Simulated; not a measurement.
**La3In (Pm-3m): electron–phonon coupling and resistivity**

The plan: relax La3In (Pm-3m), check its phonons, and, if the lattice is stable, compute its Eliashberg function and ρ(T).

Main program and level: unnamed code; DFT PBEsol, scalar-relativistic, plane waves, PAW; PAW set soft_1.

### 1. Starting point

The structure is cubic, space group Pm-3m (No. 221). The conventional cell has a = 5.110 Å, b = 5.110 Å, c = 5.110 Å, α = 90.00°, β = 90.00°, γ = 90.00°. La has 8 La at 3.61 Å and 4 In at 3.61 Å nearest. Nearest to In lie 12 La at 3.61 Å. Farther neighbours are not listed.

### 2. Relaxing cell and atoms

The structure is brought to rest under this functional.

input.yaml reads:

```yaml
crystal:
  lattice:
    - [5.11, 0.0, 0.0]
    - [0.0, 5.11, 0.0]
    - [0.0, 0.0, 5.11]
  atoms:
    - { symbol: La, position: [0.0, 0.5, 0.5] }
    - { symbol: La, position: [0.5, 0.0, 0.5] }
    - { symbol: La, position: [0.5, 0.5, 0.0] }
    - { symbol: In, position: [0.0, 0.0, 0.0] }
kpoints:
  mp_grid: { grid: [6, 6, 6] }
hamiltonian:
  xc: pbesol
  pseudopotentials: { kind: paw, paw: { folder: soft_1 }, xc_functional: pbe }
scf:
  occupations: { method: gaussian, width: 0.1 }
output:
  forces: true
  stress: true
  eigenvalues: true
relax:
  adjacent_minimum: "off"
  f_tol: 0.005
  max_steps: 80
  cell: { stress_tol: 0.05 }
```

Command:

```bash
> dft run input.yaml --threads 16 --pin off --max-ram 92160MiB --backend cuda --events-out ev --progress --plain --runs-dir out --max-vram 78GiB
```

Numbers of over 12 decimals in the logs are rounded to 6 here.

Output:

```text
Engine: dft, aarch64-unknown-linux-gnu
Pseudopotentials: kind: paw
Pseudopotential: La, paw, valence charge 11, recommended cutoff 420 eV (normal), soft_1/La.paw
Pseudopotential: In, paw, valence charge 13, recommended cutoff 420 eV (normal), soft_1/In.paw
Functional definition: PBEsol
  exchange = pbesol_x
  correlation = pbesol_c
[...]
Crystal: 4 atoms, lattice volume = 133.433 Å³
Basis set: ecut = 420 eV, 2553 PW (Γ), exchange–correlation on 72×72×72 points (8 copies of the dense FFT grid, shifted against one another)
Bands: 28, of which v1, the nominal top of the filled ones, is band 23 counted from 1 (22 counted from 0)
Symmetry: 48 space group operations
Space group: Pm-3m (ITA 221), of the structure as read, at distance tolerance 5.1e-5 Å
k-points: 20 of 216
Non-local potential: La, projectors of the file, l = 0: 3, l = 1: 2, l = 2: 2, l = 3: 3
Non-local potential: In, projectors of the file, l = 0: 2, l = 1: 2, l = 2: 2, l = 3: 1
PAW form: soft (Blöchl's): semilocal exchange-correlation on the pseudo side does not see the compensation charge
PAW frozen core: La, regenerated for the run's functional, and the local potential with it (the file was generated under x = pbe(κ = 0.804, μ = 0.219515), c = pbe(β = 0.066725))
PAW frozen core: In, regenerated for the run's functional, and the local potential with it (the file was generated under x = pbe(κ = 0.804, μ = 0.219515), c = pbe(β = 0.066725))
PAW one-centre angular grid: La, 590 points (default); XC on 64 Gauss nodes
PAW one-centre angular grid: In, 590 points (default); XC on 64 Gauss nodes
Initial density: superposition of atomic densities (chi_scale 0.1, normalization cell, long waves kept (reshape's long-wave potential 0.00 eV rms))
Initial wavefunctions: pseudopotential atomic-orbital guess
[...]
Functional: x = pbesol(κ = 0.804, μ = 0.123457), c = pbesol(β = 0.046)
SCF iter   1: F=—  HF=-24013.185211 eV  |F-HF|=—  |Δ(HF+E_count)|=         —  Δρ=4.15e-2  dr2=7.47e0  ethr=3.10e-3  ⟨swp⟩=5.8  Hψ=2882  notcnv=0
preconditioner: auto → Kerker (q_TF=auto, 2.285 Å⁻¹)  [metal: Δε(μ)=0.043 eV  Ē_g=11.061 eV  σ=0.100 eV  W_gap=0.24  n_scr=26 (ndim 8)  ℏωp=20.3 eV  f_vac=0.000  D(μ)=7.13/eV (n_scr^D=80)]
SCF iter   2: F=—  HF=-24011.609443 eV  |F-HF|=—  |Δ(HF+E_count)|=    1.58e0  Δρ=2.03e-2  dr2=1.96e0  ethr=3.10e-3  ⟨swp⟩=3.5  Hψ=1119  notcnv=0
[...]
SCF iter   8: F=-24011.083246 eV  HF=-24011.083246 eV  |F-HF|=1.01e-8  |Δ(HF+E_count)|=   6.51e-8  Δρ=2.44e-6  dr2=1.54e-8  ethr=2.17e-10  ⟨swp⟩=9.1  Hψ=3849  notcnv=0
SCF 1 converged in 8 iterations: F = -24011.083246 eV  dr2 = 1.54e-8
  greatest PAW one-centre occupation: 0.980 electrons in one spin orbital (limit 2), on the In atom at site 3 (counted from 0), in its partial waves of l = 2
relax step   1: F+E_penalty+E_count = -24011.08324595 eV  Δ(F+E_penalty+E_count) = +0.000e0 eV  max|allowed force component| = 6.510e-24 eV/Å  Δτ_max = 0.0000 Å  P = -3.225 GPa  Ω = 133.433 Å³  (8 SCF iters, dr2 threshold 1.00e-7 eV, accepted)
[...]
Crystal: 4 atoms, lattice volume = 121.947 Å³
Basis set: ecut = 420 eV, 2373 PW (Γ), exchange–correlation on 72×72×72 points (8 copies of the dense FFT grid, shifted against one another)
[...]
iter 1 solved again at ethr=2.05e-4 eV; its pass at ethr=3.10e-3 eV (dr2=9.45e-2 eV) is discarded
SCF iter   1: F=—  HF=-24011.234809 eV  |F-HF|=—  |Δ(HF+E_count)|=         —  Δρ=5.22e-3  dr2=9.58e-2  ethr=2.05e-4  ⟨swp⟩=2.0  Hψ=4163  notcnv=0
preconditioner: auto → Kerker (q_TF=auto, 2.319 Å⁻¹)  [metal: Δε(μ)=0.038 eV  Ē_g=12.004 eV  σ=0.100 eV  W_gap=0.21  n_scr=26 (ndim 8)  ℏωp=21.3 eV  f_vac=0.000  D(μ)=4.83/eV (n_scr^D=32)]
SCF iter   2: F=—  HF=-24011.214630 eV  |F-HF|=—  |Δ(HF+E_count)|=   2.02e-2  Δρ=2.98e-3  dr2=3.28e-2  ethr=2.05e-4  ⟨swp⟩=2.0  Hψ=726  notcnv=0
[...]
SCF iter   6: F=-24011.204422 eV  HF=-24011.204422 eV  |F-HF|=3.24e-8  |Δ(HF+E_count)|=   1.02e-7  Δρ=1.03e-5  dr2=1.18e-7  ethr=8.70e-10  ⟨swp⟩=10.0  Hψ=3933  notcnv=0
SCF 2 converged in 6 iterations: F = -24011.204422 eV  dr2 = 1.18e-7
  greatest PAW one-centre occupation: 0.979 electrons in one spin orbital (limit 2), on the In atom at site 3 (counted from 0), in its partial waves of l = 2
relax step   2: F+E_penalty+E_count = -24011.20442205 eV  Δ(F+E_penalty+E_count) = -1.212e-1 eV  max|allowed force component| = 2.199e-24 eV/Å  Δτ_max = 0.0000 Å  P = +0.130 GPa  Ω = 121.947 Å³  energy of the carried Pulay correction = +5.423e-4 eV  (6 SCF iters, dr2 threshold 4.00e-7 eV, accepted)
[...]
Crystal: 4 atoms, lattice volume = 122.356 Å³
[...]
iter 1 solved again at ethr=2.68e-7 eV; its pass at ethr=3.10e-3 eV (dr2=1.23e-4 eV) is discarded
[...]
SCF iter   5: F=-24011.204543 eV  HF=-24011.204543 eV  |F-HF|=1.61e-9  |Δ(HF+E_count)|=   1.27e-9  Δρ=1.08e-6  dr2=2.76e-9  ethr=9.24e-11  ⟨swp⟩=5.5  Hψ=2952  notcnv=0
SCF 3 converged in 5 iterations: F = -24011.204543 eV  dr2 = 2.76e-9
relax step   3: F+E_penalty+E_count = -24011.20454345 eV  Δ(F+E_penalty+E_count) = -1.214e-4 eV  max|allowed force component| = 2.047e-24 eV/Å  Δτ_max = 0.0000 Å  P = -0.019 GPa  Ω = 122.356 Å³  energy of the carried Pulay correction = +5.221e-4 eV  (5 SCF iters, dr2 threshold 4.25e-8 eV, accepted)
[...]
iter 1 solved again at ethr=1.06e-7 eV; its pass at ethr=3.10e-3 eV (dr2=4.90e-5 eV) is discarded
SCF iter   1: F=—  HF=-24011.204000 eV  |F-HF|=—  |Δ(HF+E_count)|=         —  Δρ=4.36e-5  dr2=3.98e-7  ethr=1.06e-7  ⟨swp⟩=4.3  Hψ=4534  notcnv=0
[...]
SCF iter   2: F=—  HF=-24011.204083 eV  |F-HF|=—  |Δ(HF+E_count)|=   8.29e-5  Δρ=2.25e-5  dr2=1.31e-7  ethr=8.65e-10  ⟨swp⟩=2.1  Hψ=995  notcnv=0
SCF iter   3: F=—  HF=-24011.204083 eV  |F-HF|=—  |Δ(HF+E_count)|=   9.91e-8  Δρ=5.01e-6  dr2=1.24e-8  ethr=2.84e-10  ⟨swp⟩=2.0  Hψ=748  notcnv=0
SCF iter   4: F=—  HF=-24011.204083 eV  |F-HF|=—  |Δ(HF+E_count)|=   1.21e-9  Δρ=3.64e-7  dr2=1.38e-10  ethr=2.69e-11  ⟨swp⟩=2.0  Hψ=991  notcnv=0
SCF iter   5: F=-24011.204083 eV  HF=-24011.204083 eV  |F-HF|=7.28e-12  |Δ(HF+E_count)|=  1.35e-10  Δρ=8.48e-8  dr2=9.74e-12  ethr=1.00e-12  ⟨swp⟩=7.4  Hψ=2807  notcnv=0
SCF 4 converged in 5 iterations: F = -24011.204083 eV  dr2 = 9.74e-12
relax step   4: F+E_penalty+E_count = -24011.20408287 eV  Δ(F+E_penalty+E_count) = +4.606e-4 eV  max|allowed force component| = 9.677e-28 eV/Å  Δτ_max = 0.0000 Å  P = -0.021 GPa  Ω = 122.356 Å³  stress off target by 2.07e-2 GPa  SCF on the basis re-selected at this cell (its energy is not comparable with the rows above)  (5 SCF iters)
basis re-selected at this cell: Δ(F+E_penalty+E_count) = +4.606e-4 eV, ΔP = -0.002 GPa vs the last step (what re-selecting the basis moved, of the pressure what is left beyond the Pulay correction that the steps carried, after the strain that the cell walked since its last selection, with what the two solves' SCF thresholds leave and, on support functions, any second-order correction that the steps lacked; it is no m [...]
SCF converged after 5 iterations
Free energy (F): -24011.204083 eV
Harris-Foulkes:  -24011.204083 eV  (|F-HF|=7.28e-12)
Internal energy: -24011.179074 eV  (E = F + TS)
E sigma→0 (E₀):  -24011.191578 eV
Entropy (-TS):   -0.025009 eV (-6.252 meV/atom)
Fermi energy:    12.095769 eV
--- Per-component energies (eV) ---
  E_band       = -87.300336
  E_kinetic    = 784.046433
  E_local      = -1898.653347  (includes V_loc(G=0)·N_el)
  E_nonlocal   = 592.681843
  E_hartree    = 729.986874
  E_xc         = -570.673082
  E_vxc        = -528.323897  (∫ρ·V_xc dr)
  E_paw        = -20122.048751  (= ΣΔE_a)
  E_vpaw       = -497.025269  (= ΣTr[D̂ρ^β])
  E_aug_tail   = 0.000137  (compensation charges beyond the density's cutoff)
  E_ewald      = -3527.262193
  E_core_change = 0.743012  (= ΣΔE_core)
  E_smearing   = -0.025009  (= −TS)
  E_closure    = 0.000000  (closes the sum)
  Σ components = -24011.204083   (vs F -24011.204083, Δ=0.00e0)
--- Forces (eV/Å), atoms counted from 1 ---
  atom   1  La     0.00000000     0.00000000     0.00000000
  atom   2  La     0.00000000     0.00000000     0.00000000
  atom   3  La     0.00000000     0.00000000    -0.00000000
  atom   4  In    -0.00000000     0.00000000    -0.00000000
  max |Σ_I F_I| component: 5.84e-28 eV/Å
--- Stress (GPa, compression-positive) ---
       -0.020681       0.000000       0.000000
        0.000000      -0.020681       0.000000
        0.000000       0.000000      -0.020681
  P = ⅓ Tr σ = -0.0207 GPa (-0.207 kbar)
--- Band table (eV; the first three rows and the last of 20) ---
  k-point 0: bands = [... 19 lower, 11.1460, 11.1460, 11.1669, 11.1669, 11.1669, 12.9727, 12.9727, 12.9727, ... 1 higher]
  k-point 1: bands = [... 19 lower, 10.8826, 11.2316, 11.2689, 11.2689, 11.4313, 12.8388, 12.8899, 12.8899, ... 1 higher]
  k-point 2: bands = [... 19 lower, 10.4093, 11.3634, 11.3634, 11.3821, 12.1753, 13.0380, 13.0380, 13.0693, ... 1 higher]
  k-point 19: bands = [... 19 lower, 11.0058, 11.0058, 12.4862, 12.4862, 12.4862, 13.4033, 13.5648, 13.5648, ... 1 higher]
--- Relaxed structure (3 steps of the walk, 3 accepted, 1 SCFs on fresh bases) ---
  F+E_penalty+E_count = -24011.20408287 eV   max|allowed force component| = 9.677e-28 eV/Å   (the final SCF, on the basis selected at the relaxed cell)
  cell:  # Å, volume = 122.3564 Å³
    - [4.964500, 0, 0]
    - [0, 4.964500, 0.0]
    - [0, 0.0, 4.964500]
  atoms:
    - { symbol: La, position: [0, 0.5, 0.5] }
    - { symbol: La, position: [0.5, 0, 0.5] }
    - { symbol: La, position: [0.5, 0.5, 0] }
    - { symbol: In, position: [0, 0, 0] }
```

Elapsed: 3.4 s, on 1 × NVIDIA GB200 with 16 threads of Arm Neoverse V2, shared host; peak memory 1.2 GiB; 6.1 s of CPU time.

Relaxation path:

```csv
step,energy less that of the first step (eV),largest force component (eV/Å),pressure (GPa),volume (Å³)
1,0.0000,0.0000,-3.23,133.43
2,-0.1212,0.0000,0.13,121.95
3,-0.1213,0.0000,-0.02,122.36
4*,-0.1208,0.0000,-0.02,122.36
```

Relaxation steps marked * repeat the geometry before them on a plane-wave basis chosen anew for their cell, so energy and pressure can jump there.

The run keeps the 48 symmetry operations that it works with, so distortions that break them were not tested.

```csv
"conventional cell, symmetrised",before,after,change
a (Å),5.110,4.965,-2.8 %
b (Å),5.110,4.965,-2.8 %
c (Å),5.110,4.965,-2.8 %
volume (Å³/atom),33.36,30.59,-8.3 %
```

Final coordinates:

```cif
data_structure
_symmetry_space_group_name_H-M 'P 1'
_symmetry_Int_Tables_number 1
_cell_length_a 4.9645
_cell_length_b 4.9645
_cell_length_c 4.9645
_cell_angle_alpha 90.000
_cell_angle_beta 90.000
_cell_angle_gamma 90.000
_cell_volume 122.36
loop_
_atom_site_label
_atom_site_type_symbol
_atom_site_fract_x
_atom_site_fract_y
_atom_site_fract_z
_atom_site_occupancy
La1 La 0.00000 0.50000 0.50000 1
La2 La 0.50000 0.00000 0.50000 1
La3 La 0.50000 0.50000 0.00000 1
In4 In 0.00000 0.00000 0.00000 1
```

Numbers from this step:

```
pressure          : -0.02068 GPa
volume per atom   : 30.59 Å³/atom
metallic on mesh  : yes
gap on the k-mesh : 0 eV
```

The largest force is now zero by symmetry and the largest stress component 0.021 GPa.

### 3. Relaxation

The cell moved far, so the relaxation is started again from the new cell to confirm it.

Changes to input.yaml since step 2:

```diff
@@ -2,5 +2,5 @@
   lattice:
-    - [5.11, 0.0, 0.0]
-    - [0.0, 5.11, 0.0]
-    - [0.0, 0.0, 5.11]
+    - [4.9645004388, 0.0, 0.0]
+    - [0.0, 4.9645004388, 0.0]
+    - [0.0, 0.0, 4.9645004388]
   atoms:
```

Output:

```text
[the first part of the log is left out]
  E_aug_tail   = 0.000137  (compensation charges beyond the density's cutoff)
  E_ewald      = -3527.262193
  E_core_change = 0.743012  (= ΣΔE_core)
  E_smearing   = -0.025009  (= −TS)
  E_closure    = -0.000000  (closes the sum)
  Σ components = -24011.204083   (vs F -24011.204083, Δ=0.00e0)
[...]
--- Stress (GPa, compression-positive) ---
       -0.020680      -0.000000       0.000000
        0.000000      -0.020680       0.000000
        0.000000       0.000000      -0.020680
  P = ⅓ Tr σ = -0.0207 GPa (-0.207 kbar)
--- Band table (eV; the first three rows and the last of 20) ---
[...]
--- Relaxed structure (1 steps of the walk, 1 accepted, 1 SCFs on fresh bases) ---
[...]
cell:  # Å, volume = 122.3564 Å³
    - [4.9645004388, 0.0, 0.0]
    - [0.0, 4.9645004388, 0.0]
    - [0.0, 0.0, 4.9645004388]
  atoms:
    - { symbol: La, position: [0.0, 0.5, 0.5] }
    - { symbol: La, position: [0.5, 0.0, 0.5] }
    - { symbol: La, position: [0.5, 0.5, 0.0] }
    - { symbol: In, position: [0.0, 0.0, 0.0] }
```

The job ended after 1.9 s (1 × NVIDIA GB200 with 16 threads; peak memory 1.1 GiB; 3.5 s of CPU time).

Little changed from the start: no atom moved by 0.005 Å and no cell edge by 0.1 %.

The largest force is now zero by symmetry and the largest stress component 0.021 GPa, small enough for phonons.

### 4. Resistivity: q 2×2×2, k 4×4×4, scattering 8×8×8

Phonons, couplings and the Boltzmann equation in one run.

input.yaml, the sections that differ from step 3:

```yaml
kpoints:
  mp_grid: { grid: [4, 4, 4] }
scf:
  occupations: { method: methfessel_paxton, width: 0.2 }
output:
  eigenvalues: true
phonons:
  method: dfpt
  qmesh: [2, 2, 2]
  temperatures: { t_max: 1000, t_step: 50 }
  qpath:
    path:
      - [[0.0, 0.0, 0.0], [0.0, 0.5, 0.0], [0.5, 0.5, 0.0], [0.0, 0.0, 0.0], [0.5, 0.5, 0.5], [0.0, 0.5, 0.0]]
      - [[0.5, 0.5, 0.5], [0.5, 0.5, 0.0]]
    npoints: 6
  electrical_resistivity:
    mesh: [8, 8, 8]
    temperatures: [20.0, 50.0, 80.0, 100.0, 150.0, 200.0, 273.0, 300.0, 400.0, 500.0, 600.0, 800.0]
  superconductivity: { mesh: [8, 8, 8] }
# crystal, hamiltonian: as in step 3
# relax: removed
```

Output:

```text
[the first part of the log is left out]
  E_local      = -1898.793866  (includes V_loc(G=0)·N_el)
  E_nonlocal   = 592.710944
  E_hartree    = 730.062544
  E_xc         = -570.657827
  E_vxc        = -528.304355  (∫ρ·V_xc dr)
  E_paw        = -20122.113826  (= ΣΔE_a)
  E_vpaw       = -497.113397  (= ΣTr[D̂ρ^β])
  E_aug_tail   = 0.000137  (compensation charges beyond the density's cutoff)
  E_ewald      = -3527.262193
  E_core_change = 0.743012  (= ΣΔE_core)
  E_smearing   = -0.024072  (= −TS)
  E_closure    = 0.000000  (closes the sum)
  Σ components = -24011.135848   (vs F -24011.135848, Δ=0.00e0)
--- Band table (eV; the first three rows and the last of 10) ---
  k-point 0: bands = ["-20.6261", "-20.2195", "-20.2195", "-4.9647", "-4.9647", "-4.9647", "-3.9268", "-3.9268", "-3.9268", "-3.4183", "-3.4183", "-3.4183", "-1.5880", "-1.5880", "-1.5880", "-1.5748", "-1.5748", "6.1150", "9.3357", "11.1561", "11.1561", "11.1561", "11.1583", "11.1583", "12.9830", "12.9830", "12.9830", "13.5966", "14.0303", "14.0303", "14.0303", "14.0985", "14.0985"]
  k-point 1: bands = ["-20.5757", "-20.2727", "-20.2185", "-4.8557", "-4.8557", "-4.7880", "-3.9972", "-3.9972", "-3.9717", "-3.7066", "-3.5075", "-3.5075", "-1.5875", "-1.5675", "-1.5613", "-1.5613", "-1.5526", "6.6012", "9.9468", "10.5351", "11.2909", "11.3355", "11.3355", "11.7758", "12.8905", "12.9033", "12.9033", "13.4045", "13.7982", "14.0176", "14.0176", "14.0660", "14.1003"]
  k-point 2: bands = ["-20.4932", "-20.3580", "-20.2175", "-4.7048", "-4.7048", "-4.3473", "-4.2541", "-4.1190", "-4.1190", "-4.0154", "-3.5863", "-3.5863", "-1.5871", "-1.5602", "-1.5351", "-1.5351", "-1.5315", "7.3134", "9.5251", "10.8655", "11.3547", "11.3547", "11.4597", "12.7784", "13.1596", "13.2710", "13.4024", "13.4024", "13.5432", "13.7578", "13.7578", "13.8328", "13.8340"]
  k-point 9: bands = ["-20.3523", "-20.3523", "-20.3523", "-5.5386", "-4.8291", "-4.8291", "-4.8291", "-3.4860", "-3.4860", "-3.3943", "-3.3943", "-3.3943", "-1.5851", "-1.5851", "-1.5851", "-1.5563", "-1.5563", "6.5728", "10.9893", "10.9893", "10.9893", "12.5006", "12.5006", "12.5006", "13.3855", "13.5640", "13.5640", "13.5640", "13.6971", "13.6971", "13.6971", "13.9946", "13.9946"]
--- Phonons (Γ-DFPT): 3 representative perturbations + reference (Σ response iterations 18) ---
  ASR residual: 1.582e-5 → 0.000e0 eV/Å²; symmetrization residual: 1.583e-11 eV/Å²
  ASR residual per site (eV/Å²): 1.58e-5 1.58e-5 1.58e-5 5.45e-6
  Γ frequencies (cm⁻¹): 0.00 0.00 0.00 20.96 20.96 20.96 83.56 83.56 83.56 107.12 107.12 107.12
--- Phonons (arbitrary-q DFPT): 4 irreducible q on the 2×2×2 mesh ---
  q = [0.0000, 0.0000, 0.0000] (star 1, of the zone-centre solve; hermiticity 3.23e-12, symmetrization 4.51e-12): -0.00 0.00 0.00 20.96 20.96 20.96 83.56 83.56 83.56 107.12 107.12 107.12
  q = [0.0000, 0.0000, -0.5000] (star 3, 7 solved perturbations in 90 linear systems a pass and spin channel, the states on 18 of 64 k-point pairs; hermiticity 3.82e-12, symmetrization 2.36e-12): -57.35 28.64 28.64 45.18 45.18 47.67 61.35 61.35 87.54 91.83 96.00 96.00
  q = [0.0000, -0.5000, -0.5000] (star 3, 7 solved perturbations in 90 linear systems a pass and spin channel, the states on 18 of 64 k-point pairs; hermiticity 9.82e-12, symmetrization 2.12e-13): -47.99 -32.36 47.20 47.20 52.49 53.13 54.73 73.15 73.15 94.31 101.44 101.44
  q = [-0.5000, -0.5000, -0.5000] (star 1, 3 solved perturbations in 36 linear systems a pass and spin channel, the states on 10 of 64 k-point pairs; hermiticity 9.34e-12, symmetrization 1.19e-11): -56.64 -56.64 41.86 41.86 41.86 71.56 71.56 71.56 94.45 94.45 94.45 101.72
  sum rule: each row above includes the acoustic sum rule's correction from the zone centre's row sums; it moved no ω² by more than (0.18 cm⁻¹)²
  mesh force constants: q→R imaginary residual 1.46e-17; ASR residual 1.582e-5 → 0.000e0 eV/Å²; symmetrization residual 1.776e-15 eV/Å²
  interpolated dispersion: 38 rows × 12 modes
  density of states and harmonic sums: on the 14×14×14 q-mesh, interpolated from the force constants of a 2×2×2 supercell (no non-analytic term)
  largest difference from the sums on the solved wave vectors: F 5.98e-2 eV, S 8.18e-5 and C_V 2.29e-5 eV/K
  zero-point energy: 0.043264 eV/cell   skipped modes (ω ≤ 0): 175, of them read as no rigid motion or as one in doubt: 172 (1.493e0 modes/cell left out, lowest -57.35 cm⁻¹)   left out of the sums: 1.25e-1 of the cell's modes: C_V's classical limit lies that fraction below 3 k_B per atom; for a crystal, a wire or a layer, F and S can be off by more, and a phonons.interpolated_qmesh denser along its periods is the remedy for the sampling
```

It took 5.5 s on 1 × NVIDIA GB200 with 16 threads; peak memory 1.6 GiB.

The run ended with an error.

The program's message: “electrical resistivity: the mode of lowest frequency at the wavevector [0.0000, 0.0000, -0.5000] is imaginary, -57.35 cm⁻¹ (written negative): the force constants describe an unstable lattice; relax t …”

The run stops because a mode is imaginary on the scattering mesh, where no scattering rate is defined; denser k meshes, other smearings and, between solved wavevectors, finer q meshes show whether the instability is real.

(Part 1 of 2 ends here.)

[Logs are printed without paths, hosts, clocks, repeated set-up lines and the standing remarks that a program may print on its own settings, such as how far it seeks lower states.]

[Hosts, paths, dates, database ids (printed as entryN), source tags and the programs' standing remarks are cut or masked in the printed files.]
